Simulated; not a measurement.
## From LDA to G0W0: SrCl2 (fluorite (111) film, 3 layers)

Aim: the quasiparticle gap of SrCl2 (fluorite (111) film, 3 layers), starting from LDA.

Method: LDA, then G0W0 on it, plane waves, PAW.

### Step 1. Starting point

The cell holds 9 atoms: 6 Cl and 3 Sr. Its edges and angles: a = 4.933 Å, b = 4.933 Å, c = 47.300 Å, α = 90.0°, β = 90.0°, γ = 120.0°. It derives from SrCl2. Vacuum lies along c.

The start is a generated structure, not a measured one. The default PAW set here is soft_2. Its files were made with PBE. The Coulomb interaction is cut off across the vacuum.

### Step 2. Relaxing the structure

The structure is relaxed first.

This step: DFT, LDA, plane waves, PAW.

input.yaml

```yaml
crystal:
  lattice:
    - [4.9332718803, 0.0, 0.0]
    - [-2.4666359402, 4.2723387721, 0.0]
    - [0.0, 0.0, 47.3]
  atoms:
    - { symbol: Cl, position: [0.6666666667, 0.3333333333, 0.5638689158] }
    - { symbol: Sr, position: [0.0, 0.0, 0.5851585544] }
    - { symbol: Cl, position: [0.3333333333, 0.6666666667, 0.606448193] }
    - { symbol: Cl, position: [0.3333333333, 0.6666666667, 0.4787103614] }
    - { symbol: Sr, position: [0.6666666667, 0.3333333333, 0.5] }
    - { symbol: Cl, position: [0.0, 0.0, 0.5212896386] }
    - { symbol: Cl, position: [0.0, 0.0, 0.393551807] }
    - { symbol: Sr, position: [0.3333333333, 0.6666666667, 0.4148414456] }
    - { symbol: Cl, position: [0.6666666667, 0.3333333333, 0.4361310842] }
  periodic: [true, true, false]
kpoints:
  mp_grid: { grid: [6, 6, 1] }
hamiltonian:
  xc: lda
scf:
  occupations: { method: fermi_dirac, width: 0.02 }
relax:
  f_tol: 0.02
  max_steps: 100
```

Launch:

```bash
dft run input.yaml --threads 4 --pin off --max-ram 17510MiB --backend cpu --events-out ev --progress --plain --runs-dir out
```

Numbers of over 12 decimals in the logs are rounded to 6 here.

Log:

```text
Engine: dft, aarch64-unknown-linux-gnu
Pseudopotentials: kind: paw
Pseudopotential: Cl, paw, valence charge 7, recommended cutoff 420 eV (normal), Cl.paw
Pseudopotential: Sr, paw, valence charge 10, recommended cutoff 420 eV (normal), Sr.paw
Functional definition: SPW92
  exchange = slater_x
  correlation = pw_c
Crystal: 9 atoms, lattice volume = 996.924 Å³
Basis set: ecut = 420 eV, 19545 PW (Γ)
Bands: 45, of which v1, the nominal top of the filled ones, is band 36 counted from 1 (35 counted from 0)
Symmetry: 12 space group operations
Space group: P-3m1 (ITA 164), of the structure as read, at distance tolerance 1.0e-4 Å
k-points: 7 of 36
Non-local potential: Cl, projectors of the file, l = 0: 2, l = 1: 2, l = 2: 2
Non-local potential: Sr, projectors of the file, l = 0: 3, l = 1: 2, l = 2: 2
PAW form: soft (Blöchl's): semilocal exchange-correlation on the pseudo side does not see the compensation charge
PAW frozen core: Cl, regenerated for the run's functional, and the local potential with it (the file was generated under x = pbe(κ = 0.804, μ = 0.219515), c = pbe(β = 0.066725))
PAW frozen core: Sr, regenerated for the run's functional, and the local potential with it (the file was generated under x = pbe(κ = 0.804, μ = 0.219515), c = pbe(β = 0.066725))
PAW one-centre angular grid: Cl, 110 points (default); XC on 64 Gauss nodes
PAW one-centre angular grid: Sr, 110 points (default); XC on 64 Gauss nodes
Initial density: superposition of atomic densities (neutral atoms: chi_scale 0, normalization atom), corrected by the library's trained network
Initial wavefunctions: pseudopotential atomic-orbital guess
Functional: x = slater, c = lda
SCF iter   1: F=—  HF=-16619.289735 eV  |F-HF|=—  |Δ(HF+E_count)|=         —  Δρ=3.09e-3  dr2=1.00e-1  ethr=1.77e-3  ⟨swp⟩=24.7  Hψ=3088  notcnv=0
preconditioner: auto → Resta (q_TF=auto, 1.761 Å⁻¹)  ε∞=1.5  [insulator: Δε(μ)=4.752 eV  Ē_g=13.207 eV  σ=0.020 eV  W_gap=1.00  n_scr=116 (ndim 8)  ℏωp=9.6 eV  f_vac=0.725  D(μ)=0.00/eV (n_scr^D=0)  ε∞_Penn≈1.5  vacuum switching on, ρ_ref=1.3e-2 e/Å³]
SCF iter   2: F=—  HF=-16619.266598 eV  |F-HF|=—  |Δ(HF+E_count)|=   2.31e-2  Δρ=1.39e-3  dr2=1.01e-2  ethr=1.39e-4  ⟨swp⟩=4.4  Hψ=742  notcnv=0  defer=19
SCF iter   3: F=—  HF=-16619.264473 eV  |F-HF|=—  |Δ(HF+E_count)|=   2.13e-3  Δρ=4.24e-4  dr2=1.24e-3  ethr=1.40e-5  ⟨swp⟩=2.7  Hψ=532  notcnv=0  defer=19
SCF iter   4: F=—  HF=-16619.264261 eV  |F-HF|=—  |Δ(HF+E_count)|=   2.11e-4  Δρ=4.70e-5  dr2=3.02e-5  ethr=1.73e-6  ⟨swp⟩=2.4  Hψ=576  notcnv=0  defer=19
iter 5 did not close the SCF: its close was put off for the readings that it lacked (scf_convergence_deferred on its scf_iter line)
SCF iter   5: F=-16619.264253 eV  HF=-16619.264256 eV  |F-HF|=2.56e-6  |Δ(HF+E_count)|=   5.75e-6  Δρ=1.66e-5  dr2=4.29e-6  ethr=4.19e-8  ⟨swp⟩=3.0  Hψ=652  notcnv=0  defer=19
SCF iter   6: F=-16619.264255 eV  HF=-16619.264255 eV  |F-HF|=3.40e-8  |Δ(HF+E_count)|=   4.07e-7  Δρ=5.02e-6  dr2=2.93e-7  ethr=5.95e-9  ⟨swp⟩=3.6  Hψ=1464  notcnv=0
SCF 1 converged in 6 iterations: F = -16619.264255 eV  dr2 = 2.93e-7
  greatest PAW one-centre occupation: 0.986 electrons in one spin orbital (limit 2), on the Sr atom at site 4 (counted from 0), in its partial waves of l = 0
relax step   1: F+E_penalty+E_count = -16619.26425522 eV  Δ(F+E_penalty+E_count) = +0.000e0 eV  max|allowed force component| = 3.554e-1 eV/Å  Δτ_max = 0.0000 Å  (6 SCF iters, dr2 threshold 1.00e-5 eV, accepted)
[...]
relax step   2: F+E_penalty+E_count = -16619.35698856 eV  Δ(F+E_penalty+E_count) = -9.273e-2 eV  max|allowed force component| = 1.405e-1 eV/Å  Δτ_max = 0.1931 Å  (6 SCF iters, dr2 threshold 7.89e-6 eV, accepted)
[...]
relax step   3: F+E_penalty+E_count = -16619.37401388 eV  Δ(F+E_penalty+E_count) = -1.703e-2 eV  max|allowed force component| = 8.718e-2 eV/Å  Δτ_max = 0.1309 Å  (6 SCF iters, dr2 threshold 1.23e-6 eV, accepted)
[...]
relax step   4: F+E_penalty+E_count = -16619.37590088 eV  Δ(F+E_penalty+E_count) = -1.887e-3 eV  max|allowed force component| = 3.087e-3 eV/Å  Δτ_max = 0.0233 Å  (5 SCF iters, dr2 threshold 1.19e-6 eV, accepted)
[...]
relax step   5: F+E_penalty+E_count = -16619.37590092 eV  Δ(F+E_penalty+E_count) = -3.362e-8 eV  max|allowed force component| = 3.136e-3 eV/Å  Δτ_max = 0.0000 Å  (2 SCF iters, accepted)
SCF converged after 2 iterations
Free energy (F): -16619.375901 eV
Harris-Foulkes:  -16619.375901 eV  (|F-HF|=1.15e-8)
Internal energy: -16619.375901 eV  (E = F + TS)
E sigma→0 (E₀):  -16619.375901 eV
Fermi energy:    -4.665624 eV
--- Per-component energies (eV) ---
  E_band       = -1174.330649
  E_kinetic    = 1703.317749
  E_local      = -183910.177524  (includes V_loc(G=0)·N_el)
  E_nonlocal   = 799.098020
  E_hartree    = 90784.544517
  E_xc         = -1151.574080
  E_vxc        = -1215.947204  (∫ρ·V_xc dr)
  E_paw        = -11542.957634  (= ΣΔE_a)
  E_vpaw       = -119.687117  (= ΣTr[D̂ρ^β])
  E_aug_tail   = 0.000591  (compensation charges beyond the density's cutoff)
  E_ewald      = 86696.347103
  E_core_change = 2.025357  (= ΣΔE_core)
  E_smearing   = -0.000000  (= −TS)
  E_closure    = 0.000000  (closes the sum)
  Σ components = -16619.375901   (vs F -16619.375901, Δ=0.00e0)
--- Forces (eV/Å), atoms counted from 1 ---
  atom   1  Cl     0.00000000    -0.00000000    -0.00313611
  atom   2  Sr     0.00000000    -0.00000000    -0.00003466
  atom   3  Cl     0.00000000     0.00000000    -0.00028988
  atom   4  Cl     0.00000000    -0.00000000    -0.00263879
  atom   5  Sr     0.00000000    -0.00000000     0.00000000
  atom   6  Cl    -0.00000000     0.00000000     0.00263879
  atom   7  Cl     0.00000000    -0.00000000     0.00028988
  atom   8  Sr     0.00000000     0.00000000     0.00003466
  atom   9  Cl    -0.00000000     0.00000000     0.00313611
  max |Σ_I F_I| component: 2.31e-18 eV/Å
--- Relaxed structure (5 steps of the walk, 5 accepted, 0 SCFs on fresh bases) ---
  F+E_penalty+E_count = -16619.37590092 eV   max|allowed force component| = 3.136e-3 eV/Å
  cell:  # Å, volume = 996.9236 Å³
    - [4.933272, 2.886745966544188e-11, 0.0]
    - [-2.466636, 4.272339, 0.0]
    - [0.0, 0.0, 47.3]
  atoms:
    - { symbol: Cl, position: [0.666667, 0.333333, 0.561119] }
    - { symbol: Sr, position: [0, 0, 0.579945] }
    - { symbol: Cl, position: [0.333333, 0.666667, 0.600517] }
    - { symbol: Cl, position: [0.333333, 0.666667, 0.480821] }
    - { symbol: Sr, position: [0.666667, 0.333333, 0.5] }
    - { symbol: Cl, position: [0, 0, 0.519179] }
    - { symbol: Cl, position: [0, 0, 0.399483] }
    - { symbol: Sr, position: [0.333333, 0.666667, 0.420055] }
    - { symbol: Cl, position: [0.666667, 0.333333, 0.438881] }
```

The job ended after 22 s (4 threads of Arm Neoverse V1, shared host; peak memory 1.4 GiB; 85 s of CPU time).

Step by step:

```tsv
step	energy less that of the first step (eV)	largest force component (eV/Å)
1	0.0000	0.3554
2	-0.0927	0.1405
3	-0.1098	0.0872
4	-0.1116	0.0031
5	-0.1116	0.0031
```

The run keeps the 12 symmetry operations that it works with, so distortions that break them were not tested.

The atoms that moved most (Å):

```tsv
atom	dx	dy	dz	length
Cl3	0.000	0.000	-0.281	0.281
Cl7	0.000	0.000	0.281	0.281
Sr8	0.000	0.000	0.247	0.247
Sr2	0.000	0.000	-0.247	0.247
Cl9	0.000	0.000	0.130	0.130
Cl1	0.000	0.000	-0.130	0.130
Cl4	0.000	0.000	0.100	0.100
Cl6	0.000	0.000	-0.100	0.100
```

### Step 3. Bands along the symmetry lines

Levels along a band path and on the mesh show where this functional puts the band edges.

The cell differs from the one that the last finished run ended in (c 47.300 → 42.200 Å).

input.yaml

```yaml
crystal:
  lattice:
    - [4.9332718803, 0.0, 0.0]
    - [-2.4666359402, 4.2723387721, 0.0]
    - [0.0, 0.0, 42.2]
  atoms:
    - { symbol: Cl, position: [0.6666666667, 0.3333333333, 0.5685053322] }
    - { symbol: Sr, position: [0.0, 0.0, 0.5896066622] }
    - { symbol: Cl, position: [0.3333333333, 0.6666666667, 0.612664676] }
    - { symbol: Cl, position: [0.3333333333, 0.6666666667, 0.4785028451] }
    - { symbol: Sr, position: [0.6666666667, 0.3333333333, 0.5] }
    - { symbol: Cl, position: [0.0, 0.0, 0.5214971549] }
    - { symbol: Cl, position: [0.0, 0.0, 0.387335324] }
    - { symbol: Sr, position: [0.3333333333, 0.6666666667, 0.4103933378] }
    - { symbol: Cl, position: [0.6666666667, 0.3333333333, 0.4314946678] }
  periodic: [true, true, false]
kpoints:
  mp_grid: { grid: [6, 6, 1] }
  band_path:
    path:
      - [0, 0, 0]
      - [0.5, 0, 0]
      - [0.3333333333333, 0.3333333333333, 0]
      - [0, 0, 0]
    npoints: 10
hamiltonian:
  xc: lda
scf:
  occupations: { method: fermi_dirac, width: 0.02 }
  n_extra_bands: 7
output:
  eigenvalues: true
  forces: true
  stress: true
  write_density: true
  write_potential: true
  elf: true
  volumetric_format: npy
```

Log:

```text
[...]
Crystal: 9 atoms, lattice volume = 889.433 Å³
Basis set: ecut = 420 eV, 17391 PW (Γ)
Bands: 43, of which v1, the nominal top of the filled ones, is band 36 counted from 1 (35 counted from 0)
Symmetry: 12 space group operations
[...]
k-points: 7 of 36
[...]
SCF iter   1: F=—  HF=-16619.403007 eV  |F-HF|=—  |Δ(HF+E_count)|=         —  Δρ=3.28e-3  dr2=9.81e-2  ethr=1.77e-3  ⟨swp⟩=23.1  Hψ=2831  notcnv=0
[...]
SCF iter   7: F=-16619.375897 eV  HF=-16619.375897 eV  |F-HF|=1.84e-9  |Δ(HF+E_count)|=   5.22e-8  Δρ=1.40e-6  dr2=1.87e-8  ethr=1.39e-10  ⟨swp⟩=27.6  Hψ=3743  notcnv=0
SCF 1 converged in 7 iterations: F = -16619.375897 eV  dr2 = 1.87e-8
[...]
NSCF: frozen V_eff on 31 k-points
WARN: The output density's exchange-correlation potential varies sharply where the density is thin. Do not read a vacuum level from v_tot or v_xc, or from such a field of the output density. On a cell that repeats whose density bears no net charge and no dipole along the vacuum's axis use v_es (v_loc + v_h of the components); under efield.dipole_correction with no amplitude use v_es + v_field, which holds any externa [...]
SCF converged after 7 iterations
Free energy (F): -16619.375897 eV
[...]
Internal energy: -16619.375897 eV  (E = F + TS)
E sigma→0 (E₀):  -16619.375897 eV
Fermi energy:    -4.665391 eV
[...]
--- Forces (eV/Å), atoms counted from 1 ---
  atom   1  Cl    -0.00000000     0.00000000    -0.00324434
  atom   2  Sr    -0.00000000     0.00000000    -0.00005636
  atom   3  Cl     0.00000000     0.00000000    -0.00059519
  atom   4  Cl    -0.00000000     0.00000000    -0.00267461
  atom   5  Sr    -0.00000000     0.00000000     0.00000000
  atom   6  Cl     0.00000000     0.00000000     0.00267461
  atom   7  Cl    -0.00000000    -0.00000000     0.00059519
  atom   8  Sr     0.00000000    -0.00000000     0.00005636
  atom   9  Cl     0.00000000     0.00000000     0.00324434
  max |Σ_I F_I| component: 3.47e-18 eV/Å
--- 2D stress c σ (N/m, compression-positive) ---
       -3.473456       0.000000       0.000000
        0.000000      -3.473456       0.000000
        0.000000       0.000000       0.000000
  P = ½ c Tr σ = -3.4735 N/m
--- Band table (eV; the first three rows and the last of 7) ---
  k-point 0: bands = [... 32 lower, -7.5781, -7.5781, -7.4653, -7.4653, -2.1699, -1.7673 (-1.7673°), -1.2371 (-1.2371°), -1.2371 (-1.2371°), ... 3 higher]
  k-point 1: bands = [... 32 lower, -7.5621, -7.4902, -7.4814, -7.4559, -1.7365 (-1.7365°), -1.5494 (-1.5494°), -1.0862 (-1.0862°), -1.0771 (-1.0771°), ... 3 higher]
  k-point 2: bands = [... 32 lower, -7.5490, -7.5364, -7.3818, -7.2819, -1.6117, -1.1602, -1.0208 (-1.0208°), -0.9072 (-0.9072°), ... 3 higher]
  k-point 6: bands = [... 32 lower, -7.4950, -7.4050, -7.3115, -7.3115, -1.3534, -1.3534, -0.8307, -0.6714, ... 3 higher]
  ° read free of the cell's end (the report's vacuum.weakly_bound_levels)
```

Run time: 20 s. Hardware: 4 threads; peak memory 1.4 GiB.

This step gave:

```
filled bands                    : 36
gap                             : 5.018 eV
valence top at                  : M
conduction bottom at            : Γ
least direct gap                : 5.295 eV
cell height                     : 42.2 Å
thickness between outer atoms   : 9.509 Å
ionisation potential (top face) : 7.188 eV
electron affinity (top face)    : 2.170 eV
```

Over mesh and path the gap is 5.018 eV, from k = (0.500, 0.000, 0.000) to k = Γ. The least direct gap found is 5.295 eV, at k = Γ. The program's warnings for this run: xc potential rough in thin density.

The electronic bands at the labelled points (eV, zero at the top of the highest nominally filled band):

```tsv
point	band 33	band 34	band 35	band 36	band 37	band 38	band 39	band 40
Γ	-0.39	-0.39	-0.28	-0.28	5.02	5.42	5.95	5.95
halfway	-0.37	-0.32	-0.25	-0.19	5.71	5.83	6.12	6.14
M	-0.41	-0.35	-0.12	0.00	5.38	5.93	6.35	6.44
halfway	-0.40	-0.21	-0.14	-0.04	5.59	5.95	6.37	6.37
K	-0.31	-0.22	-0.12	-0.12	5.83	5.83	6.36	6.52
halfway	-0.34	-0.32	-0.24	-0.15	5.85	5.97	6.00	6.21
Γ	-0.39	-0.39	-0.28	-0.28	5.02	5.42	5.95	5.95
```

Electrostatic potential energy in the ca plane at fractional y = 0.000, with atoms of Sr and Cl within 0.2 Å of it. With pseudopotentials it is smooth inside the atoms' cores, unlike the true potential.

Ten even steps from '0' (-47 eV) to '9' (0 eV), each cell a mean:
```
99999999999999999972001799999999995000488720
99999999999999999996336999999999998424799852
99999999999999999999889999999999999888999887
99999999999999999999999999999999999999999998
99999999999999999999999999999999999999999999
99999999999999999999998889999999888899999999
99999999999999999999998889999999888899999999
99999999999999999999999889999999988999999999
99999999999999999999999999999999999999999999
99999999999999999999999999999999999999999988
99999999999999999998668999999999998767899874
99999999999999999984003899999999996101688730
99999999999999999971001799999999984000388610
```
Columns run along c (16.0 Å, from fractional 0.21 to 0.59 of the cell; values clipped at the 3rd and 97th percentile), rows up along a (4.9 Å). Atoms in or near the plane, at fractional coordinates: Cl at (0.52, 0.00), Cl at (0.39, 0.00).

ELF in the ca plane at fractional y = 0.000, with atoms of Sr and Cl within 0.2 Å of it. It is the smooth field of the valence electrons, not physical close to the nuclei.

Ten even steps from '0' (0.00) to '9' (0.87), each cell a mean:
```
00000000000000125899769974000001489868982497
00000000000000124799999851000000269999971279
00000000000000013578998510000000026898730025
00000000000000001356652100000000001344200000
00000000000000000111100001210012100000001220
00000000000000000000000002320123100000014431
00000000000000000000000012320123100000024541
00000000000000000000000001210022100000013431
00000000000000001234321000110011000122101110
00000000000000012467875200000000013677510002
00000000000000024689999731000000158999851158
00000000000000125899989973000000389989982399
00000000000000136899549984100001589736982496
```
Columns run along c (16.0 Å, from fractional 0.21 to 0.59 of the cell), rows up along a (4.9 Å). Atoms in or near the plane, at fractional coordinates: Cl at (0.52, 0.00), Cl at (0.39, 0.00).

[end of part 1 of 2]

[Paths, hosts, dates, memory and timing lines, banners, echoed tables and standing remarks are left out of the program output.]

[Logs are printed without paths, hosts, clocks, repeated set-up lines and the standing remarks that a program may print on its own settings, such as how far it seeks lower states.]

[Runs of the session that timed out or met a known fault of the program may be left out.]

[Cells called generated may have been cut or substituted from an entry of the Crystallography Open Database or the Materials Project.]

[Hosts, paths, dates, database ids (printed as entryN), source tags and the programs' standing remarks are cut or masked in the printed files.]
